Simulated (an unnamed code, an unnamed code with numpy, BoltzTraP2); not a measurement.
# NaLiCl2 (invented, CuAu-ordered zincblende type): polar coupling, polarons and model mobilities

Wanted: Fröhlich constants, polaron energies and a first estimate of mobilities in NaLiCl2 (invented, CuAu-ordered zincblende type). The cell was relaxed beforehand at this level; its volume lies 0.9 % over that of the starting entry.

Main program and level: unnamed code; DFT PBE, scalar-relativistic, plane waves, PAW.

## Step 1: The structure

Symmetry: P-4m2, No. 115, tetragonal system. Conventional cell: a = 4.127 Å, b = 4.127 Å, c = 5.977 Å, α = 90.00°, β = 90.00°, γ = 90.00°. Li has 4 Cl at 2.43 Å nearest. Na has 4 Cl at 2.68 Å nearest. Nearest to Cl lie 2 Li at 2.43 Å and 2 Na at 2.68 Å. Farther neighbours and most contacts between anions are not listed.

## Step 2: Tight relaxation

The runs that follow take small differences, which need a base closer to rest than an ordinary relaxation gives.

Input file input.yaml:

```yaml
crystal:
  lattice:
    - [4.1269816698, 0.0, 0.0]
    - [0.0, 4.1269816698, 0.0]
    - [0.0, 0.0, 5.9772024304]
  atoms:
    - { symbol: Li, position: [0.0, 0.0, 0.0] }
    - { symbol: Na, position: [0.5, 0.5, 0.5] }
    - { symbol: Cl, position: [0.0, 0.5, 0.2144157955] }
    - { symbol: Cl, position: [0.5, 0.0, 0.7855842045] }
kpoints:
  mp_grid: { grid: [6, 6, 4] }
hamiltonian:
  xc: pbe
scf:
  occupations: { method: fixed }
output:
  forces: true
  stress: true
  eigenvalues: true
relax:
  adjacent_minimum: "off"
  f_tol: 0.001
  max_steps: 60
  cell: { stress_tol: 0.01 }
```

Started as:

```console
dft run input.yaml --threads 2 --pin off --max-ram 5120MiB --backend cpu --events-out ev --progress --plain --runs-dir out
```

Numbers of over 12 decimals in the logs are rounded to 6 here.

The program printed:

```text
Engine: dft, aarch64-unknown-linux-gnu
Pseudopotentials: kind: paw
Pseudopotential: Li, paw, valence charge 3, recommended cutoff 420 eV (normal), Li.paw
Pseudopotential: Na, paw, valence charge 9, recommended cutoff 420 eV (normal), Na.paw
Pseudopotential: Cl, paw, valence charge 7, recommended cutoff 420 eV (normal), Cl.paw
Functional definition: PBE
  parameter kappa = 0.804
[...]
F+E_penalty+E_count = -3857.24510453 eV   max|allowed force component| = 9.923e-5 eV/Å   (the final SCF, on the basis selected at the relaxed cell)
  cell:  # Å, volume = 101.5995 Å³
    - [4.123931, 0.0, 0]
    - [0.0, 4.123931, 0.0]
    - [0, 0.0, 5.974048]
  atoms:
    - { symbol: Li, position: [0, 0.0, 0] }
    - { symbol: Na, position: [0.5, 0.5, 0.5] }
    - { symbol: Cl, position: [0, 0.5, 0.214329] }
    - { symbol: Cl, position: [0.5, 0.0, 0.785671] }
[key lines of the parts left out:]
SCF converged after 5 iterations
Free energy (F): -3857.245105 eV
Fermi energy:    -0.697890 eV
P = ⅓ Tr σ = 0.0002 GPa (0.002 kbar)
```

Elapsed: 9.1 s, on 2 threads of Arm Neoverse V2, shared host; peak memory 0.39 GiB.

Little changed from the start: no atom moved by 0.005 Å and no cell edge by 0.1 %.

Numbers from this step:

```yaml
free_energy: -3857.2451 eV
pressure: 2.46e-4 GPa
energy_per_atom: -964.3113 eV
volume_per_atom: 25.40 Å³
vbm_k: 0, 0, 0
cbm_k: 0, 0, 0
gap_on_the_ground_state_mesh: 5.148 eV
direct_gap_on_the_ground_state_mesh: 5.148 eV
```

## Step 3: Curvature at the band edges

Central differences along 13 directions give the curvature at each extremum. Two step lengths are used, which the caption names.

Input file input.yaml:

```yaml
crystal:
  lattice:
    - [4.123931453, 0.0, 0.0]
    - [0.0, 4.123931453, 0.0]
    - [0.0, 0.0, 5.9740480777]
  atoms:
    - { symbol: Li, position: [0.0, 0.0, 0.0] }
    - { symbol: Na, position: [0.5, 0.5, 0.5] }
    - { symbol: Cl, position: [0.0, 0.5, 0.2143288589] }
    - { symbol: Cl, position: [0.5, 0.0, 0.7856711411] }
kpoints:
  mp_grid: { grid: [6, 6, 4] }
hamiltonian:
  xc: pbe
scf:
  occupations: { method: gaussian, width: 0.01 }
  n_extra_bands: 10
output:
  eigenvalues: true
  eigenstates:
    kpoints:
      - [0.0, 0.0, 0.0]
      - [0.005250753, 0.0, 0.0]
      - [0.0, 0.005250753, 0.0]
      - [0.0, 0.0, 0.007606394]
      - [0.003712843, 0.003712843, 0.0]
      - [0.003712843, -0.003712843, 0.0]
      - [0.003712843, 0.0, 0.005378533]
      - [0.003712843, 0.0, -0.005378533]
      [... 98 more points cut here ...]
checkpoint:
  read: start.run
  write: ck
  compress: false
  write_wavefunctions: false
  write_every: 100000
```

The program printed:

```text
Warning: checkpoint.read: basis.xc_grid differs: saved 2, current 1 (points along each axis for each point of the dense box; where the key is left out runs that use forces, runs that use the stress, dielectric runs by a finite field, finite-displacement phonons, runs of phonons.displacement_patterns under a GGA or a meta-GGA, phonons by method: dfpt, dielectric runs by the response, runs on support functions, runs on [...]
[...]
--- Band table (eV; the first three rows and the last of 30) ---
  k-point 0: bands = [... 9 lower, -1.3499, -0.7951, -0.6979, -0.6979, 4.4507, 6.0407, 8.5588, 9.8793, ... 6 higher]
  k-point 1: bands = [... 9 lower, -1.3187, -1.0362, -0.7368, -0.7368, 4.9374, 6.2096, 8.7351, 9.3235, ... 6 higher]
  k-point 2: bands = [... 9 lower, -1.2829, -1.2829, -0.7803, -0.7803, 5.6294, 6.3084, 8.4980, 9.2410, ... 6 higher]
  k-point 29: bands = [... 9 lower, -1.6805, -1.3582, -1.3582, -1.3404, 7.1761, 7.1761, 8.6274, 9.4214, ... 6 higher]
[key lines of the parts left out:]
SCF converged after 2 iterations
Free energy (F): -3857.245089 eV
Fermi energy:    1.876396 eV
```

Elapsed: 9 s, on 2 threads; peak memory 0.37 GiB.

Numbers from this step:

```
gap                                 : 5.149 eV
gap on the ground-state mesh        : 5.149 eV
direct gap on the ground-state mesh : 5.149 eV
least direct gap at the extrema     : 5.149 eV
```

Principal masses from central differences at 0.008 and 0.03 1/Å; none where several bands meet, where no mass tensor could be fitted or where the gap at the point is too small for a parabola. Band extrema:

| band | point | k1 | k2 | k3 | valleys in the zone | degeneracy | E - E_VBM (eV) | direct gap there (eV) | m1 (m_e) | m2 (m_e) | m3 (m_e) | DOS mass of one valley (m_e) | conductivity mass (m_e) | non-parabolicity (1/eV) |
| --- | --- | --- | --- | --- | --- | --- | --- | --- | --- | --- | --- | --- | --- | --- |
| conduction | Γ | 0 | 0 | 0 | 1 | 1 | 5.149 | 5.149 | 0.487 | 0.508 | 0.508 | 0.501 | 0.501 | - |
| valence | Γ | 0 | 0 | 0 | 1 | 2 | 0 | 5.149 | - | - | - | - | - | - |

The refined gap is 5.149 eV, within a few meV of the value on the ground-state mesh.

## Step 4: Deformation potentials

Levels of different cells share no zero. Differences between bands need none; single edges are taken against the potential at the nuclei and a deep semicore band.

This step: DFT PBE, scalar-relativistic, plane waves, PAW (unnamed code with numpy post-processing).

Numbers from this step:

```yaml
modulus_for_uniform_scaling_voigt: 20.2 GPa
conduction_volume_potential: -0.538 eV, from the deepest semicore band
valence_volume_potential: 1.972 eV, from the deepest semicore band
longitudinal_constants: 29.8, 29.8, 25.8 GPa, along x, y and z of the run's Cartesian frame, ions relaxed
effective_acoustic_potentials: 0.55, 2.74 eV, electrons and holes, as the scattering model takes them: the volume part, with a shear part where a uniaxial potential or b and d were obtained; below cubic symmetry the r.m.s. over the strain directions that were run, each counted once
bulk_modulus: 20 GPa
volume_deformation_potential_of_the_gap: -2.509 eV, dE_gap/dlnV
pressure_coefficient_of_the_gap: 118.6 meV/GPa
```

Central differences at +-0.005; hydro per unit volume strain; mean over a degenerate set; potential at the nuclei: smooth potential under a Gaussian of 0.2 Å, mean over atoms; neither reference gives absolute potentials. Deformation, by row:

| strain | band | point | kx (Å⁻¹) | ky (Å⁻¹) | kz (Å⁻¹) | dE/d(strain), from the electrostatic potential at the nuclei (eV) | the same from the deepest semicore band (eV) | lowest branch less the mean (eV) | highest branch less the mean (eV) |
| --- | --- | --- | --- | --- | --- | --- | --- | --- | --- |
| hydro | conduction | Γ | 0 | 0 | 0 | -1.428 | -0.538 | - | - |
| hydro | valence | Γ | 0 | 0 | 0 | 1.082 | 1.972 | 0 | 0 |
| xx | conduction | Γ | 0 | 0 | 0 | -1.299 | -0.772 | - | - |
| xx | valence | Γ | 0 | 0 | 0 | 0.822 | 1.349 | -1.68 | 1.68 |
| zz | conduction | Γ | 0 | 0 | 0 | -1.686 | -0.069 | - | - |
| zz | valence | Γ | 0 | 0 | 0 | 1.6 | 3.216 | 0 | 0 |

One per cent more volume, by uniform scaling, moves the gap of 5.15 eV by -25 meV.

## Step 5: Linear response at Γ

Polar scattering is set by the two dielectric constants and the longitudinal optical modes, which linear response at the zone centre gives.

This step: DFT PBE, scalar-relativistic, plane waves, PAW (unnamed code).

input.yaml, the sections that differ from step 3:

```yaml
scf:
  occupations: { method: fixed }
output:
  eigenvalues: true
phonons:
  method: dfpt
  dielectric: true
  rigid_motions: translations
# crystal, kpoints, hamiltonian: as in step 3
# checkpoint: removed
```

The program printed:

```text
[...]
Crystal: 4 atoms, lattice volume = 101.600 Å³
Basis set: ecut = 420 eV, 1939 PW (Γ), exchange–correlation on 60×60×80 points (8 copies of the dense FFT grid, shifted against one another)
Bands: 17, of which v1, the nominal top of the filled ones, is band 13 counted from 1 (12 counted from 0)
Symmetry: 8 space group operations
k-points: 76 of 144 (irreducible under 1 space group operation, time reversal used)
[...]
optical modes at Γ + LO–TO along q̂ = [1.0000, 0.0000, 0.0000]:
      ω (cm⁻¹)  modes    IR ((D/Å)²/amu)
[...]
optical modes at Γ + LO–TO along q̂ = [0.0000, 1.0000, 0.0000]:
      ω (cm⁻¹)  modes    IR ((D/Å)²/amu)
[...]
optical modes at Γ + LO–TO along q̂ = [0.0000, 0.0000, 1.0000]:
      ω (cm⁻¹)  modes    IR ((D/Å)²/amu)
[...]
193.30      2             2.4463
        246.33      1             1.1079
        270.10      2             9.7191
        371.02      1             4.1632
[key lines of the parts left out:]
SCF converged after 8 iterations
Free energy (F): -3857.245105 eV
Fermi energy:    -0.697890 eV
```

The job ended after 58 s (2 threads; peak memory 0.74 GiB; 1.9 min of CPU time).

Numbers from this step:

```yaml
point_group: -42m
gap_on_the_ground_state_mesh: 5.148 eV
direct_gap_on_the_ground_state_mesh: 5.148 eV
```

ε∞:

```
2.25 0.00 0.00
0.00 2.25 0.00
0.00 0.00 2.24
```

ε₀ (ions relaxed, fixed cell):

```
4.59 0.00 0.00
0.00 4.59 0.00
0.00 0.00 4.11
```

Born charge (rows field, columns displacement) (e), principal values of the symmetric part by kind of site:

| atom | atoms with these values | low | middle | high | mean |
| --- | --- | --- | --- | --- | --- |
| Li1 | 1 | 0.90 | 1.07 | 1.07 | 1.01 |
| Na2 | 1 | 0.98 | 0.98 | 1.13 | 1.03 |
| Cl3 | 2 | -1.14 | -1.01 | -0.91 | -1.02 |

In full for Cl3:

```
-0.91  0.00  0.00
 0.00 -1.14  0.00
 0.00  0.00 -1.01
```

Transverse modes. Infrared lines, with heights relative to the strongest:

| position (cm⁻¹) | label | IR intensity ((D/A)^2/amu), degenerate modes summed, relative |
| --- | --- | --- |
| 86 | E | 1.8 |
| 170 | A1 | 0.0 |
| 193 | E | 25 |
| 207 | B2 | 29 |
| 270 | E | 100 |
| 326 | B2 | 25 |

No LO-TO term; unit eigenvectors of the mass-weighted matrix. The modes at Γ (shares of kinetic energy by element, %):

| mode | frequency (cm⁻¹) | symmetry | Li % | Na % | Cl % |
| --- | --- | --- | --- | --- | --- |
| 1 | 0.0 | - | 7 | 23 | 70 |
| 2 | 0.0 | - | 7 | 23 | 70 |
| 3 | 0.0 | - | 7 | 23 | 70 |
| 4 | 86.5 | E | 6 | 23 | 71 |
| 5 | 86.5 | E | 6 | 23 | 71 |
| 6 | 170.2 | A1 | 0 | 0 | 100 |
| 7 | 193.3 | E | 0 | 55 | 45 |
| 8 | 193.3 | E | 0 | 55 | 45 |
| 9 | 207.4 | B2 | 1 | 73 | 26 |
| 10 | 270.1 | E | 87 | 0 | 13 |
| 11 | 270.1 | E | 87 | 0 | 13 |
| 12 | 325.5 | B2 | 93 | 4 | 4 |

Displacements in mode 5 (86.5 cm⁻¹), the largest set to 1:
```
Li1  0.21  0.81  0.00
Na2 -0.21 -0.82  0.00
Cl3 -0.16  1.00  0.00
Cl4  0.26 -0.62  0.00
```

Displacements in mode 11 (270.1 cm⁻¹), the largest set to 1:
```
Li1  0.04  1.00  0.00
Na2  0.00  0.01  0.00
Cl3  0.00 -0.17  0.00
Cl4 -0.01 -0.03  0.00
```

The ions raise the dielectric constant from 2.25 to 4.43, as means over the axes. At Γ itself the modes leave out the LO-TO term; with it the longitudinal polar modes lie above their transverse partners.

## Step 6: Models fed with these numbers

The masses and dielectric data now enter closed formulas: Feynman's polaron for polar coupling, and, with the potentials and the stiffness, relaxation times for acoustic, polar and impurity scattering.

This step: DFT PBE, scalar-relativistic, plane waves, PAW (unnamed code with numpy post-processing).

Parabolic valleys; elastic rates added, polar scattering with in-scattering (Rode's ladder). Electrons at 300 K, model:

| n = N_ionised (cm^-3) | mobility (cm²/Vs) | \|S\| (uV/K) | conductivity (S/cm) | power factor (uW/cm K²) |
| --- | --- | --- | --- | --- |
| 1.00e15 | 36.7 | 955 | 0.00588 | 0.00537 |
| 1.00e16 | 35.9 | 759 | 0.0575 | 0.0331 |
| 1.00e17 | 32.4 | 566 | 0.519 | 0.166 |
| 1.00e18 | 25.1 | 383 | 4.02 | 0.589 |
| 1.00e19 | 20.2 | 202 | 32.4 | 1.33 |
| 1.00e20 | 18.5 | 72 | 297 | 1.54 |

Isotropic Froehlich model, one effective LO mode; binding, v, w, mass and radius near 0 K, while the mobility takes v and w at 300 K. Polarons, by row:

| carrier | Froehlich alpha | alpha hw (meV) | Feynman binding energy (meV) | v | w | model mass v²/w² (band masses) | radius (Å) | Hellwarth mobility at 300 K (cm²/Vs) |
| --- | --- | --- | --- | --- | --- | --- | --- | --- |
| electron | 2.81 | 116 | 122 | 3.34 | 2.54 | 1.74 | 19.7 | 14.6 |
| hole | 11.1 | 459 | 664 | 15.8 | 1.15 | 188 | 1.5 | 0.0467 |

300 K, model. The mobility, electron, mobility by carriers:

| carriers (cm^-3) | mobility, electron, mobility (cm²/Vs) |
| --- | --- |
| 1.0e15 | 36.7 |
| 1.0e16 | 35.9 |
| 1.0e17 | 32.4 |
| 1.0e18 | 25.1 |
| 1.0e19 | 20.2 |
| 1.0e20 | 18.5 |

Models at n = N_ionised = 1e16 cm^-3; no intervalley or optical deformation scattering. Electron mobility against temperature; values in cm²/Vs:

| temperature (K) | Hellwarth polaron | acoustic | polar optical | impurity | total |
| --- | --- | --- | --- | --- | --- |
| 100 | 172 | 1.7e5 | 1390 | 1910 | 654 |
| 150 | 47.3 | 91600 | 248 | 3000 | 204 |
| 200 | 25.7 | 59500 | 97.6 | 4180 | 89.8 |
| 300 | 14.6 | 32400 | 36.9 | 6790 | 35.9 |
| 400 | 11.2 | 21000 | 23 | 9650 | 22.7 |
| 500 | 9.52 | 15100 | 17.5 | 12700 | 17.4 |
| 700 | 7.89 | 9090 | 13.1 | 19400 | 13 |

Models at n = N_ionised = 1e16 cm^-3; no intervalley or optical deformation scattering. Table of hole mobility, Hellwarth polaron by temperature:

| temperature (K) | hole mobility, Hellwarth polaron (cm²/Vs) |
| --- | --- |
| 100 | 4.53 |
| 150 | 0.608 |
| 200 | 0.185 |
| 300 | 0.0467 |
| 400 | 0.0245 |
| 500 | 0.0191 |
| 700 | 0.0182 |

Formulas: α = (e²/4πε₀ħ)(1/ε∞ − 1/ε₀)√(m/2ħω) with the density-of-states mass of one valley; Feynman's variational v and w at temperature (Ōsaka), with Hellwarth's mobility on the conductivity mass; acoustic rate ∝ D² kT g(E)/C; Brooks–Herring impurities; elastic rates added at each energy, and the polar term solved with its in-scattering on Rode's ladder of energies E ± ħω; hydrogenic level 13.6 eV · m/ε₀² on the conductivity mass. The relaxation-time rows were computed again from the same inputs, since a first pass had left out the in-scattering and read low.

The models took:

| Quantity | Value |
| --- | --- |
| masses from | DFT PBE, scalar-relativistic, plane waves, PAW  |
| coupling from | DFT PBE, scalar-relativistic, plane waves, PAW  |
| ε∞ | 2.248  |
| ε static | 4.427  |
| LO energy | 41.41 meV, effective (Hellwarth-Biaggio B) |
| longitudinal modulus | 28.5 GPa |
| potential reference | deepest semicore band  |
| electron DOS mass | 0.501 m_e, one valley and band |
| electron conductivity mass | 0.501 m_e |
| electron valleys or bands | 1  |
| electron deformation potential | 0.55 eV (0.5 at least) |
| hole DOS mass | 7.81 m_e, one valley and band |
| hole conductivity mass | 6.84 m_e |
| hole valleys or bands | 2  |

## Step 7: Results

```json
{
 "electron polaron": "α = 2.81, binding 122 meV, Hellwarth mobility (polar modes) 14.6 cm²/Vs at 300 K",
 "hole polaron": "α = 11.1, binding 664 meV, Hellwarth mobility (polar modes) 0.0467 cm²/Vs at 300 K",
 "electron mobility, model, 300 K, 1e17 cm⁻³": "32.4 cm²/Vs"
}
```

What this shows: The relaxation-time mobilities include in-scattering, computed again from the inputs after a first pass without it. The electron couples with intermediate strength. The hole couples strongly (α over 6): the continuum model fails near the lattice spacing, and a small polaron is likely. No relaxation-time mobility is given for the hole: its polar coupling is too strong for a scattering picture. The continuum model cannot tell whether a carrier traps itself on a few atoms, as holes do in many halides and oxides. The polaron radius of the hole lies under the size of the cell, where the continuum picture fails. Two models stand side by side: the polaron model dresses the carrier and counts polar modes alone, while the relaxation-time model keeps the bare mass and adds acoustic and impurity scattering, so their mobilities need not agree. Hellwarth's formula also reads low where kT is well under the phonon energy, by about 3kT/2ħω. For electrons at 300 K and 1e16 cm⁻³ the polar optical scattering limits the model's mobility. These are closed-form models on parabolic, isotropic bands, good for trends. They leave out intervalley, optical deformation and piezoelectric scattering, so where polar coupling is weak the mobilities can be several times too high, for holes up to ten times. Semilocal functionals usually give gaps that are too small, and light masses that are too light along with them. The structure was built on a prototype and is not known to exist; its stability against other structures was not tested. Below cubic symmetry pressure strains the axes unequally, so the pressure coefficient is built from the potentials along the axes and differs from −a/B.

[Launcher and loader lines and one remark on files are left out of these logs.]

[Logs are printed without paths, hosts, clocks, repeated set-up lines and the standing remarks that a program may print on its own settings, such as how far it seeks lower states.]

[Hosts, paths, dates, database ids (printed as entryN), source tags and the programs' standing remarks are cut or masked in the printed files.]
